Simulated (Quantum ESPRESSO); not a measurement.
# Al(100) under a row of overlayers, part 2 of 8

Wanted: work-function changes of Al(100) along a row of adsorbates.

Quantum ESPRESSO 7.5; plane-wave DFT, PBE, GBRV ultrasoft pseudopotentials.

So far. Step 2 (Relaxing the ions, clean face):  On the free atoms the largest force ends at 0.016 eV/Å.

## (3) SCF with pw.x, clean face

Open boundaries by another road: assume_isolated = 'esm' with bc1, the slab centred on z = 0.

Contents of clean.esm.in:

```
&control
  prefix = 'clean.esm'
  outdir = './out'
  pseudo_dir = './pseudo'
  calculation = 'scf'
  tprnfor = .true.
/
&system
  ibrav = 0
  nat = 5
  ntyp = 1
  ecutwfc = 40
  ecutrho = 200
  occupations = 'smearing'
  smearing = 'mv'
  degauss = 0.02
  assume_isolated = 'esm'
  esm_bc = 'bc1'
/
&electrons
  conv_thr = 1e-07
  mixing_beta = 0.4
  electron_maxstep = 120
  mixing_mode = 'local-TF'
/
ATOMIC_SPECIES
  Al  26.9815  al_pbe_v1.uspp.F.UPF
CELL_PARAMETERS angstrom
  2.86378246380552 0.00000000000000 0.00000000000000
  0.00000000000000 2.86378246380552 0.00000000000000
  0.00000000000000 0.00000000000000 24.10000000000000
ATOMIC_POSITIONS crystal
  Al  0.000000000000 0.000000000000 -0.168049784420
  Al  0.500000000000 0.500000000000 -0.084024889239
  Al  0.000000000000 0.000000000000 -0.000000005941
  Al  0.500000000000 0.500000000000 0.084024889239
  Al  0.000000000000 0.000000000000 0.168049784420
K_POINTS automatic
  8 8 1 0 0 0
```

On the command line:

```
> OMP_NUM_THREADS=1 mpirun -n 2 pw.x -nk 2 -in clean.esm.in > clean.esm.out
```

The log of the run:

```text
[banner, memory and clock lines left out]
Program PWSCF v.7.5 starts
[citation notice left out]

[...]
Message from routine setup:
[...]
bravais-lattice index     =            0
     lattice parameter (alat)  =       5.4118  a.u.
     unit-cell volume          =    1333.8092 (a.u.)^3
     number of atoms/cell      =            5
     number of atomic types    =            1
     number of electrons       =        15.00
     number of Kohn-Sham states=           12
     kinetic-energy cutoff     =      40.0000  Ry
     charge density cutoff     =     200.0000  Ry
     scf convergence threshold =      1.0E-07
     mixing beta               =       0.4000
     number of iterations used =            8  local-TF  mixing
     Exchange-correlation= SLA  PW   PBE  PBE
                           (   1   4   3   4   0   0   0)

     Effective Screening Medium Method
     Boundary Conditions: Vacuum-Slab-Vacuum
     total charge in unit cell        =   0.0000
     grid points for fit at edges     =        4

[...]
PseudoPot. # 1 for Al read from file:
     ./pseudo/al_pbe_v1.uspp.F.UPF
     Pseudo is Ultrasoft + core correction, Zval =  3.0
     Generated by new atomic code, or converted to UPF format
     Using radial grid of  893 points,  3 beta functions with:
                l(1) =   0
                l(2) =   1
                l(3) =   2
     Q(r) pseudized with  8 coefficients,  rinner =    0.900   0.900   0.900
                                                       0.900   0.900

     atomic species   valence    mass     pseudopotential
     Al                3.00    26.98150     Al( 1.00)

     16 Sym. Ops., with inversion, found

[...]
number of k points=    15  Marzari-Vanderbilt smearing, width (Ry)=  0.0200
[...]
Dense  grid:    63653 G-vectors     FFT dimensions: (  25,  25, 216)

     Smooth grid:    45579 G-vectors     FFT dimensions: (  24,  24, 192)

     Initial potential from superposition of free atoms

     starting charge      14.9877, renormalised to      15.0000

     negative rho (up, down):  1.646E-04 0.000E+00
     Starting wfcs are   20 randomized atomic wfcs

     per-process dynamical memory:    47.1 Mb

     Self-consistent Calculation

     iteration #  1     ecut=    40.00 Ry     beta= 0.40
     Davidson diagonalization with overlap
     ethr =  1.00E-02,  avg # of iterations =  5.0

     negative rho (up, down):  4.582E-06 0.000E+00

     total energy              =     -33.34496084 Ry
     estimated scf accuracy    <       0.20404471 Ry

     iteration #  2     ecut=    40.00 Ry     beta= 0.40
[...]
negative rho (up, down):  7.714E-08 0.000E+00

[...]
total energy              =     -33.45987932 Ry
     estimated scf accuracy    <       0.19590648 Ry

     iteration #  3     ecut=    40.00 Ry     beta= 0.40
[...]
total energy              =     -33.44411376 Ry
     estimated scf accuracy    <       0.12914817 Ry

     iteration #  4     ecut=    40.00 Ry     beta= 0.40
[...]
negative rho (up, down):  2.801E-06 0.000E+00

[...]
total energy              =     -33.45365117 Ry
     estimated scf accuracy    <       0.01123819 Ry

     iteration #  5     ecut=    40.00 Ry     beta= 0.40
[...]
c_bands:  1 eigenvalues not converged
[...]
negative rho (up, down):  9.051E-06 0.000E+00

[...]
total energy              =     -33.46648569 Ry
     estimated scf accuracy    <       0.00595717 Ry

     iteration #  6     ecut=    40.00 Ry     beta= 0.40
[...]
c_bands:  1 eigenvalues not converged
[...]
negative rho (up, down):  1.321E-05 0.000E+00

[...]
total energy              =     -33.46716384 Ry
     estimated scf accuracy    <       0.00762320 Ry

[...]
iteration # 18     ecut=    40.00 Ry     beta= 0.40
[...]
negative rho (up, down):  2.045E-04 0.000E+00

[...]
total energy              =     -33.46746100 Ry
     estimated scf accuracy    <       0.00000014 Ry

     iteration # 19     ecut=    40.00 Ry     beta= 0.40
[...]
negative rho (up, down):  2.103E-04 0.000E+00

[...]
total energy              =     -33.46745956 Ry
     estimated scf accuracy    <       0.00000013 Ry

     iteration # 20     ecut=    40.00 Ry     beta= 0.40
[...]
negative rho (up, down):  2.058E-04 0.000E+00

[...]
total energy              =     -33.46745996 Ry
     estimated scf accuracy    <       0.00000014 Ry

     iteration # 21     ecut=    40.00 Ry     beta= 0.40
[...]
negative rho (up, down):  2.052E-04 0.000E+00

[...]
End of self-consistent calculation

          k = 0.0000 0.0000 0.0000 (  5779 PWs)   bands (ev):

   -15.0678 -14.1572 -12.6508 -10.6867  -8.2214  -6.3692  -3.2542  -1.1975
    -0.3699   0.6700   1.5487   1.5489

          k = 0.0000 0.1250 0.0000 (  5755 PWs)   bands (ev):

   -14.7862 -13.8770 -12.3727 -10.4114  -7.9486  -6.1061  -3.0106  -1.8840
    -1.1484  -0.8527   0.3221   1.7904

[...]
the Fermi energy is    -4.1980 ev

!    total energy              =     -33.46745913 Ry
     estimated scf accuracy    <       0.00000008 Ry
     smearing contrib. (-TS)   =      -0.00227035 Ry
     internal energy E=F+TS    =     -33.46518877 Ry

     The total energy is F=E-TS. E is the sum of the following terms:
     one-electron contribution =     631.02232967 Ry
     hartree contribution      =    -314.72532164 Ry
     xc contribution           =     -21.23369498 Ry
     ewald contribution        =    -328.52850183 Ry

     convergence has been achieved in  21 iterations

     negative rho (up, down):  2.052E-04 0.000E+00

     Forces acting on atoms (cartesian axes, Ry/au):

     atom    1 type  1   force =     0.00000000    0.00000000   -0.00036177
     atom    2 type  1   force =     0.00000000    0.00000000    0.00062695
     atom    3 type  1   force =     0.00000000    0.00000000    0.00000000
     atom    4 type  1   force =     0.00000000    0.00000000   -0.00062695
     atom    5 type  1   force =     0.00000000    0.00000000    0.00036177

     Total force =     0.001024     Total SCF correction =     0.000351
     SCF correction compared to forces is large: reduce conv_thr to get better values

[...]
```

Elapsed: 25 s, on 2 MPI ranks of Intel Xeon Platinum 8375C at 2.90GHz (Ice Lake), shared host; peak memory 0.24 GiB.

Numbers from this step:

```
Fermi energy                                                   : -4.198 eV
vacuum line at the lower end of the cell, over the Fermi level : 4.198 eV
vacuum line at the upper end of the cell, over the Fermi level : 4.198 eV
```

The potential energy, planar mean oscillates, so the rows of the table below give means over windows of 2.01 Å about each position, cut where the curve ends. Its maxima inside the range that stand out by 2 % of the span (Å: eV): -3.0: -2.07, -1.0: -2.07, 1.0: -2.07, 3.0: -2.07. Its minima: -4.0: -11.9, -2.0: -12.1, 0.0: -12.0, 2.0: -12.1, 4.0: -11.9.

Electrostatic potential energy of an electron; zero at the Fermi level. The potential energy, planar mean by z; means over each step:

```csv
z (Å),"potential energy, planar mean (eV)"
-11.05,4.20
-9.04,4.20
-7.03,4.13
-5.02,-1.97
-3.01,-6.77
-1.00,-6.78
1.01,-6.78
3.02,-6.77
5.03,-1.81
7.04,4.13
9.05,4.20
11.06,4.20
```

The vacuum levels are read from the outermost 0.7 Å of the cell on either side.

The run needed 21 iterations to bring the estimated error under 1e-07 Ry; the largest force on any atom, held or free, is 0.02 eV/Å.

Inside the slab this potential holds the local part of the pseudopotentials, which can be repulsive at the nuclei; only its value in the vacuum has a meaning of its own.

## (4) Projected density of states, clean face

projwfc.x splits the states by atom and orbital; the spilling says how much the atomic basis misses.

Contents of clean.pdos.in:

```
&projwfc
  prefix = 'clean.esm'
  outdir = './out'
  filpdos = 'clean.pdos'
  Emin = -12.198
  Emax = -0.198
  DeltaE = 0.1
  ngauss = 0
  degauss = 0.01
/
```

On the command line:

```
> OMP_NUM_THREADS=1 mpirun -n 2 projwfc.x -in clean.pdos.in > clean.pdos.out
```

The log of the run:

```text
[banner, memory and clock lines left out]
Program PROJWFC v.7.5 starts

          URL

     ./out/clean.esm.save/

     IMPORTANT: XC functional enforced from input :
     Exchange-correlation= PBE
                           (   1   4   3   4   0   0   0)
     Any further DFT definition will be discarded
     Please, verify this is what you really want

     negative rho (up, down):  2.052E-04 0.000E+00

     Gaussian broadening (read from input): ngauss,degauss=   0    0.010000

     Calling projwave ....

  Problem Sizes
  natomwfc =           20
  nbnd     =           12
  nkstot   =           15
  npwx     =         2917
  nkb      =           45

     Atomic states used for projection
     (read from pseudopotential files):

     state #   1: atom   1 (Al ), wfc  1 (l=0 m= 1)
     state #   2: atom   1 (Al ), wfc  2 (l=1 m= 1)
     state #   3: atom   1 (Al ), wfc  2 (l=1 m= 2)
     state #   4: atom   1 (Al ), wfc  2 (l=1 m= 3)
     state #   5: atom   2 (Al ), wfc  1 (l=0 m= 1)
     state #   6: atom   2 (Al ), wfc  2 (l=1 m= 1)
     state #   7: atom   2 (Al ), wfc  2 (l=1 m= 2)
     state #   8: atom   2 (Al ), wfc  2 (l=1 m= 3)
     state #   9: atom   3 (Al ), wfc  1 (l=0 m= 1)
     state #  10: atom   3 (Al ), wfc  2 (l=1 m= 1)
     state #  11: atom   3 (Al ), wfc  2 (l=1 m= 2)
     state #  12: atom   3 (Al ), wfc  2 (l=1 m= 3)
     state #  13: atom   4 (Al ), wfc  1 (l=0 m= 1)
     state #  14: atom   4 (Al ), wfc  2 (l=1 m= 1)
     state #  15: atom   4 (Al ), wfc  2 (l=1 m= 2)
     state #  16: atom   4 (Al ), wfc  2 (l=1 m= 3)
     state #  17: atom   5 (Al ), wfc  1 (l=0 m= 1)
     state #  18: atom   5 (Al ), wfc  2 (l=1 m= 1)
     state #  19: atom   5 (Al ), wfc  2 (l=1 m= 2)
     state #  20: atom   5 (Al ), wfc  2 (l=1 m= 3)

[... projections of each state ...]
Lowdin Charges:

     Atom #   1: total charge =   2.9538, s =  1.0860,
     Atom #   1: total charge =   2.9538, p =  1.8678, pz=  0.5840, px=  0.6419, py=  0.6419,
     Atom #   2: total charge =   2.9408, s =  0.9167,
     Atom #   2: total charge =   2.9408, p =  2.0241, pz=  0.6680, px=  0.6781, py=  0.6781,
     Atom #   3: total charge =   2.9859, s =  0.9495,
     Atom #   3: total charge =   2.9859, p =  2.0365, pz=  0.6544, px=  0.6910, py=  0.6910,
     Atom #   4: total charge =   2.9408, s =  0.9167,
     Atom #   4: total charge =   2.9408, p =  2.0241, pz=  0.6680, px=  0.6781, py=  0.6781,
     Atom #   5: total charge =   2.9538, s =  1.0860,
     Atom #   5: total charge =   2.9538, p =  1.8678, pz=  0.5840, px=  0.6419, py=  0.6419,
     Spilling Parameter:   0.0150

Note: The following floating-point exceptions are signalling: IEEE_DIVIDE_BY_ZERO IEEE_UNDERFLOW_FLAG IEEE_DENORMAL
Note: The following floating-point exceptions are signalling: IEEE_DIVIDE_BY_ZERO IEEE_UNDERFLOW_FLAG IEEE_DENORMAL
```

Wall time 1.2 s (2 MPI ranks); peak memory 0.09 GiB; 2 s of CPU time.

Read from the output:

```
spilling of the projection : 0.015
```

Projected DOS an atom over height of the atomic layer and energy from the Fermi level. Columns are the atomic layers from the bottom up.

Values in states/eV, 22 rows by 5 columns, each cell a mean:
```
0.607 0.335 0.607 0.335 0.607
0.515 0.415 0.328 0.415 0.515
0.375 0.360 0.303 0.360 0.375
0.722 0.548 0.282 0.548 0.722
0.284 0.170 0.303 0.170 0.284
0.494 0.484 0.587 0.484 0.494
0.521 0.283 0.439 0.283 0.521
0.726 0.387 0.413 0.387 0.726
0.329 0.318 0.224 0.318 0.329
0.258 0.197 0.158 0.197 0.258
0.598 0.629 0.481 0.629 0.598
0.284 0.183 0.248 0.183 0.284
0.516 0.483 0.728 0.483 0.516
0.196 0.226 0.135 0.226 0.196
0.196 0.143 0.154 0.143 0.196
0.347 0.455 0.345 0.455 0.347
0.250 0.245 0.264 0.245 0.250
0.294 0.380 0.474 0.380 0.294
0.140 0.217 0.170 0.217 0.140
0.179 0.199 0.164 0.199 0.179
0.226 0.334 0.258 0.334 0.226
0.129 0.193 0.143 0.193 0.129
```
Columns: height of the atomic layer (Å) from -4.05 to 4.05; rows upwards: energy from the Fermi level (eV) from -8 to 1.5.

The atomic orbitals miss 1.5 % of the occupied states; for empty states the projections can miss much more.

(Part 2 of 8 ends here.)

[Logs are printed without paths, hosts, clocks, repeated set-up lines and the standing remarks that a program may print on its own settings, such as how far it seeks lower states.]

[Hosts, paths, dates, database ids (printed as entryN), source tags and the programs' standing remarks are cut or masked in the printed files.]

[Maps of the electrostatic potential energy from the unnamed code leave out the sawtooth potential of an applied field or a dipole correction, so their vacuum need not be flat; planar profiles and work functions include it.]
